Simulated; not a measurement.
# Scatterers in a linear Au-Cl chain, part 5 of 6

Wanted: T(E), conductance and thermopower of the chain with each of a few defects.

DFT PBE, plane waves, PAW; relaxation of a chain's period (the session's first sound run).

So far, conductance of the junction (G₀): step 5 (transmission between the leads, 14 atoms, spin collinear …) 2.3e-9.

### 8. Relaxation of the scattering region, 15 atoms, spin none, defect S placed at the side, top site

This step: DFT PBE, plane waves, PAW; relaxation of a junction in a chain, ends held.

System of this step: linear Au-Cl chain, S placed at the side, top site. The cell holds 15 atoms: 7 Au, 7 Cl and 1 S. Its edges and angles: a = 7.500 Å, b = 7.500 Å, c = 32.187 Å, α = 90.0°, β = 90.0°, γ = 90.0°. Regions: held atoms, 12 atoms (6 Au and 6 Cl); free atoms, 3 atoms (1 Au, 1 Cl and 1 S). Vacuum lies along a and b. The structure's axis is c.

3 atoms at the defect are free to relax, while 12 stay where the perfect chain has them, so that the ends still repeat as a lead.

The input, input.yaml:

```yaml
crystal:
  lattice:
    - [7.5, 0.0, 0.0]
    - [0.0, 7.5, 0.0]
    - [0.0, 0.0, 32.1867395177]
  atoms:
    - { symbol: Au, position: [0.5, 0.5, 0.0] }
    - { symbol: Cl, position: [0.5, 0.5, 0.071428571] }
    - { symbol: Au, position: [0.5, 0.5, 0.142857143] }
    - { symbol: Cl, position: [0.5, 0.5, 0.214285714] }
    - { symbol: Au, position: [0.5, 0.5, 0.285714286] }
    - { symbol: Cl, position: [0.5, 0.5, 0.357142857] }
    - { symbol: Au, position: [0.5, 0.5, 0.428571429] }
    - { symbol: Cl, position: [0.5, 0.5, 0.5] }
    - { symbol: Au, position: [0.5, 0.5, 0.571428571] }
    - { symbol: Cl, position: [0.5, 0.5, 0.642857143] }
    - { symbol: Au, position: [0.5, 0.5, 0.714285714] }
    - { symbol: Cl, position: [0.5, 0.5, 0.785714286] }
    - { symbol: Au, position: [0.5, 0.5, 0.857142857] }
    - { symbol: Cl, position: [0.5, 0.5, 0.928571429] }
    - { symbol: S, position: [0.5, 0.811693333, 0.428571429] }
kpoints:
  mp_grid: { grid: [1, 1, 2] }
scf:
  occupations: { method: fermi_dirac, width: 0.05 }
hamiltonian:
  xc: pbe
relax:
  constraints: [{ sites: [0, 1, 2, 3, 4, 5, 8, 9, 10, 11, 12, 13] }]
  f_tol: 0.03
  max_steps: 40
```

Command:

```
dft run input.yaml --threads 4 --pin off --max-ram 8192MiB --backend cpu --events-out ev --progress --plain --runs-dir out
```

Numbers of over 12 decimals in the logs are rounded to 6 here.

What it wrote:

```text
[...]
Crystal: 15 atoms, lattice volume = 1810.504 Å³
Basis set: ecut = 420 eV, 35483 PW (Γ), exchange–correlation on 108×108×432 points (8 copies of the dense FFT grid, shifted against one another)
Bands: 113, of which v1, the nominal top of the filled ones, is band 94 counted from 1 (93 counted from 0)
Symmetry: 2 space group operations
k-points: 2
[...]
SCF iter   1: F=—  HF=-100499.391844 eV  |F-HF|=—  |Δ(HF+E_count)|=         —  Δρ=6.13e-3  dr2=1.61e0  ethr=1.77e-3  ⟨swp⟩=9.0  Hψ=942  notcnv=0  defer=9
[...]
SCF iter  12: F=-100499.247870 eV  HF=-100499.247874 eV  |F-HF|=3.25e-6  |Δ(HF+E_count)|=   3.85e-6  Δρ=1.65e-5  dr2=7.02e-6  ethr=1.20e-8  ⟨swp⟩=4.0  Hψ=726  notcnv=0
SCF 1 converged in 12 iterations: F = -100499.247870 eV  dr2 = 7.02e-6
[...]
relax step   1: F+E_penalty+E_count = -100499.24787049 eV  Δ(F+E_penalty+E_count) = +0.000e0 eV  max|allowed force component| = 9.179e-1 eV/Å  Δτ_max = 0.0000 Å  (12 SCF iters, dr2 threshold 2.25e-5 eV, accepted)
[...]
SCF iter  11: F=-100499.443515 eV  HF=-100499.443541 eV  |F-HF|=2.60e-5  |Δ(HF+E_count)|=   2.01e-6  Δρ=3.41e-5  dr2=3.62e-5  ethr=2.80e-8  ⟨swp⟩=4.0  Hψ=652  notcnv=0
SCF 2 converged in 11 iterations: F = -100499.443515 eV  dr2 = 3.62e-5
relax step   2: F+E_penalty+E_count = -100499.44351533 eV  Δ(F+E_penalty+E_count) = -1.956e-1 eV  max|allowed force component| = 1.037e0 eV/Å  Δτ_max = 0.1947 Å  (11 SCF iters, dr2 threshold 5.27e-5 eV, accepted)
SCF iter   1: F=—  HF=-100499.713193 eV  |F-HF|=—  |Δ(HF+E_count)|=         —  Δρ=4.26e-3  dr2=2.49e-1  ethr=1.66e-3  ⟨swp⟩=4.0  Hψ=501  notcnv=0  defer=24
[...]
SCF iter  11: F=-100499.678071 eV  HF=-100499.678111 eV  |F-HF|=3.96e-5  |Δ(HF+E_count)|=   3.07e-6  Δρ=3.87e-5  dr2=4.78e-5  ethr=3.58e-8  ⟨swp⟩=4.0  Hψ=613  notcnv=0
SCF 3 converged in 11 iterations: F = -100499.678071 eV  dr2 = 4.78e-5
relax step   3: F+E_penalty+E_count = -100499.67807108 eV  Δ(F+E_penalty+E_count) = -2.346e-1 eV  max|allowed force component| = 9.364e-1 eV/Å  Δτ_max = 0.1948 Å  (11 SCF iters, dr2 threshold 6.72e-5 eV, accepted)
[... from here on, the SCF cycles and remarks between the steps are left out ...]
relax step   4: F+E_penalty+E_count = -100499.88488990 eV  Δ(F+E_penalty+E_count) = -2.068e-1 eV  max|allowed force component| = 3.257e-1 eV/Å  Δτ_max = 0.1950 Å  (11 SCF iters, dr2 threshold 1.00e-4 eV, accepted)
relax step   5: F+E_penalty+E_count = -100499.99300418 eV  Δ(F+E_penalty+E_count) = -1.081e-1 eV  max|allowed force component| = 4.503e-1 eV/Å  Δτ_max = 0.2000 Å  (16 SCF iters, dr2 threshold 1.28e-5 eV, accepted)
relax step   6: F+E_penalty+E_count = -100500.10105174 eV  Δ(F+E_penalty+E_count) = -1.080e-1 eV  max|allowed force component| = 4.090e-1 eV/Å  Δτ_max = 0.1984 Å  (13 SCF iters, dr2 threshold 2.45e-5 eV, accepted)
relax step   7: F+E_penalty+E_count = -100500.18014569 eV  Δ(F+E_penalty+E_count) = -7.909e-2 eV  max|allowed force component| = 5.938e-1 eV/Å  Δτ_max = 0.1948 Å  (9 SCF iters, dr2 threshold 1.00e-4 eV, accepted)
relax step   8: F+E_penalty+E_count = -100500.30853243 eV  Δ(F+E_penalty+E_count) = -1.284e-1 eV  max|allowed force component| = 7.545e-1 eV/Å  Δτ_max = 0.1949 Å  (11 SCF iters, dr2 threshold 1.00e-4 eV, accepted)
relax step   9: F+E_penalty+E_count = -100500.46565574 eV  Δ(F+E_penalty+E_count) = -1.571e-1 eV  max|allowed force component| = 7.753e-1 eV/Å  Δτ_max = 0.1949 Å  (10 SCF iters, dr2 threshold 1.00e-4 eV, accepted)
relax step  10: F+E_penalty+E_count = -100500.61734267 eV  Δ(F+E_penalty+E_count) = -1.517e-1 eV  max|allowed force component| = 6.308e-1 eV/Å  Δτ_max = 0.1939 Å  (9 SCF iters, dr2 threshold 1.00e-4 eV, accepted)
relax step  11: F+E_penalty+E_count = -100500.73944117 eV  Δ(F+E_penalty+E_count) = -1.221e-1 eV  max|allowed force component| = 8.938e-1 eV/Å  Δτ_max = 0.1950 Å  (11 SCF iters, dr2 threshold 1.00e-4 eV, accepted)
relax step  12: F+E_penalty+E_count = -100500.82475017 eV  Δ(F+E_penalty+E_count) = -8.531e-2 eV  max|allowed force component| = 2.023e-1 eV/Å  Δτ_max = 0.2000 Å  (12 SCF iters, dr2 threshold 1.00e-4 eV, accepted)
relax step  13: F+E_penalty+E_count = -100500.84191920 eV  Δ(F+E_penalty+E_count) = -1.717e-2 eV  max|allowed force component| = 5.945e-1 eV/Å  Δτ_max = 0.1949 Å  (14 SCF iters, dr2 threshold 2.56e-6 eV, accepted)
relax step  14: F+E_penalty+E_count = -100500.89192103 eV  Δ(F+E_penalty+E_count) = -5.000e-2 eV  max|allowed force component| = 4.128e-1 eV/Å  Δτ_max = 0.1953 Å  (11 SCF iters, dr2 threshold 2.21e-5 eV, accepted)
relax step  15: F+E_penalty+E_count = -100500.94985779 eV  Δ(F+E_penalty+E_count) = -5.794e-2 eV  max|allowed force component| = 2.629e-1 eV/Å  Δτ_max = 0.1950 Å  (7 SCF iters, dr2 threshold 8.22e-5 eV, accepted)
relax step  16: F+E_penalty+E_count = -100501.01907482 eV  Δ(F+E_penalty+E_count) = -6.922e-2 eV  max|allowed force component| = 3.844e-1 eV/Å  Δτ_max = 0.1932 Å  (10 SCF iters, dr2 threshold 2.80e-5 eV, accepted)
relax step  17: F+E_penalty+E_count = -100501.11274027 eV  Δ(F+E_penalty+E_count) = -9.367e-2 eV  max|allowed force component| = 4.435e-1 eV/Å  Δτ_max = 0.1912 Å  (8 SCF iters, dr2 threshold 5.99e-5 eV, accepted)
relax step  18: F+E_penalty+E_count = -100501.24161549 eV  Δ(F+E_penalty+E_count) = -1.289e-1 eV  max|allowed force component| = 5.835e-1 eV/Å  Δτ_max = 0.1950 Å  (7 SCF iters, dr2 threshold 1.00e-4 eV, accepted)
relax step  19: F+E_penalty+E_count = -100501.40843736 eV  Δ(F+E_penalty+E_count) = -1.668e-1 eV  max|allowed force component| = 6.925e-1 eV/Å  Δτ_max = 0.1955 Å  (6 SCF iters, dr2 threshold 1.00e-4 eV, accepted)
relax step  20: F+E_penalty+E_count = -100501.59034417 eV  Δ(F+E_penalty+E_count) = -1.819e-1 eV  max|allowed force component| = 4.945e-1 eV/Å  Δτ_max = 0.1948 Å  (6 SCF iters, dr2 threshold 1.00e-4 eV, accepted)
relax step  21: F+E_penalty+E_count = -100501.74204485 eV  Δ(F+E_penalty+E_count) = -1.517e-1 eV  max|allowed force component| = 2.410e-1 eV/Å  Δτ_max = 0.1947 Å  (6 SCF iters, dr2 threshold 1.00e-4 eV, accepted)
relax step  22: F+E_penalty+E_count = -100501.75435428 eV  Δ(F+E_penalty+E_count) = -1.231e-2 eV  max|allowed force component| = 1.635e-1 eV/Å  Δτ_max = 0.1559 Å  (5 SCF iters, dr2 threshold 1.38e-5 eV, accepted)
relax step  23: F+E_penalty+E_count = -100501.75966226 eV  Δ(F+E_penalty+E_count) = -5.308e-3 eV  max|allowed force component| = 4.043e-2 eV/Å  Δτ_max = 0.0536 Å  (5 SCF iters, dr2 threshold 6.35e-6 eV, accepted)
SCF iter   1: F=—  HF=-100501.760457 eV  |F-HF|=—  |Δ(HF+E_count)|=         —  Δρ=1.41e-4  dr2=1.68e-4  ethr=8.24e-7  ⟨swp⟩=2.0  Hψ=459  notcnv=0  defer=24
[...]
SCF iter   5: F=-100501.759772 eV  HF=-100501.759772 eV  |F-HF|=3.01e-9  |Δ(HF+E_count)|=   1.52e-7  Δρ=1.49e-6  dr2=3.36e-8  ethr=5.32e-11  ⟨swp⟩=3.0  Hψ=978  notcnv=0
SCF 24 converged in 5 iterations: F = -100501.759772 eV  dr2 = 3.36e-8
relax step  24: F+E_penalty+E_count = -100501.75977160 eV  Δ(F+E_penalty+E_count) = -1.093e-4 eV  max|allowed force component| = 1.902e-2 eV/Å  Δτ_max = 0.0071 Å  (5 SCF iters, accepted)
SCF converged after 5 iterations
Free energy (F): -100501.759772 eV
[...]
Internal energy: -100501.759427 eV  (E = F + TS)
E sigma→0 (E₀):  -100501.759599 eV
Entropy (-TS):   -0.000345 eV (-0.023 meV/atom)
Fermi energy:    -2.748521 eV
[...]
--- Forces (eV/Å), atoms counted from 1 ---
  atom   1  Au     0.00000000     0.00469746    -0.05028612
  atom   2  Cl     0.00000000     0.00058954     0.05715080
  atom   3  Au     0.00000000    -0.03099540    -0.05248225
  atom   4  Cl     0.00000000    -0.00551712     0.01302462
  atom   5  Au     0.00000000     0.22401371     0.30446617
  atom   6  Cl     0.00000000    -0.18966538    -0.40180130
  atom   7  Au     0.00000000     0.00668673    -0.01052028
  atom   8  Cl     0.00000000    -0.00285106     0.01902089
  atom   9  Au     0.00000000    -0.09519593    -0.03490312
  atom  10  Cl     0.00000000     0.02459503     0.15902708
  atom  11  Au     0.00000000     0.07588345    -0.05348022
  atom  12  Cl     0.00000000     0.00057069     0.04425511
  atom  13  Au     0.00000000    -0.00858368    -0.04795277
  atom  14  Cl     0.00000000    -0.00025555     0.04863085
  atom  15  S      0.00000000    -0.00389586     0.00580197
  max |Σ_I F_I| component: 7.66e-5 eV/Å
--- Relaxed structure (24 steps of the walk, 24 accepted, 0 SCFs on fresh bases) ---
  F+E_penalty+E_count = -100501.75977160 eV   max|allowed force component| = 1.902e-2 eV/Å
  atoms:
    - { symbol: Au, position: [0.5, 0.5, 9.999997311697466e-11] }
    - { symbol: Cl, position: [0.5, 0.5, 0.071429] }
    - { symbol: Au, position: [0.5, 0.5, 0.1428571431] }
    - { symbol: Cl, position: [0.5, 0.5, 0.2142857141] }
    - { symbol: Au, position: [0.5, 0.5, 0.2857142861] }
    - { symbol: Cl, position: [0.5, 0.5, 0.3571428571] }
    - { symbol: Au, position: [0.5, 0.631955, 0.448983] }
    - { symbol: Cl, position: [0.5, 0.424684, 0.503054] }
    - { symbol: Au, position: [0.5, 0.5, 0.5714285711] }
    - { symbol: Cl, position: [0.5, 0.5, 0.6428571431] }
    - { symbol: Au, position: [0.5, 0.5, 0.7142857141] }
    - { symbol: Cl, position: [0.5, 0.5, 0.7857142861] }
    - { symbol: Au, position: [0.5, 0.5, 0.8571428571] }
    - { symbol: Cl, position: [0.5, 0.5, 0.9285714286] }
    - { symbol: S, position: [0.5, 0.760215, 0.386269] }
```

It took 2.6 min on 4 threads of Arm Neoverse V1, shared host; peak memory 2.3 GiB; 10 min of CPU time.

Relaxation path (22 of 24):

```
step  energy less that of the first step (eV)  largest force component (eV/Å)
   1                                   0.0000                          0.9179
   2                                  -0.1956                          1.0371
   3                                  -0.4302                          0.9364
   4                                  -0.6370                          0.3257
   5                                  -0.7451                          0.4503
   6                                  -0.8532                          0.4090
   8                                  -1.0607                          0.7545
   9                                  -1.2178                          0.7753
  10                                  -1.3695                          0.6308
  11                                  -1.4916                          0.8938
  12                                  -1.5769                          0.2023
  13                                  -1.5940                          0.5945
  14                                  -1.6441                          0.4128
  15                                  -1.7020                          0.2629
  16                                  -1.7712                          0.3844
  17                                  -1.8649                          0.4435
  19                                  -2.1606                          0.6925
  20                                  -2.3425                          0.4945
  21                                  -2.4942                          0.2410
  22                                  -2.5065                          0.1635
  23                                  -2.5118                          0.0404
  24                                  -2.5119                          0.0190
```

The atoms that moved most (Å):

```
atom     dx      dy      dz  length
 S15  0.000  -0.386  -1.362   1.415
 Au7  0.000   0.990   0.657   1.188
 Cl8  0.000  -0.565   0.098   0.573
```

This step gave:

```
energy at zero smearing : -100501.7596 eV
```

The largest force component on a free atom ends at 0.019 eV/Å, under the limit of 0.03. S ends nearest to Cl at 2.17 Å and Au at 2.24 Å. 2 atoms of the wire itself, hydrogen apart, moved by over 0.45 Å, up to 1.19 Å.

(Part 5 of 6 ends here.)

[Logs are printed without paths, hosts, clocks, repeated set-up lines and the standing remarks that a program may print on its own settings, such as how far it seeks lower states.]

[Hosts, paths, dates, database ids (printed as entryN), source tags and the programs' standing remarks are cut or masked in the printed files.]
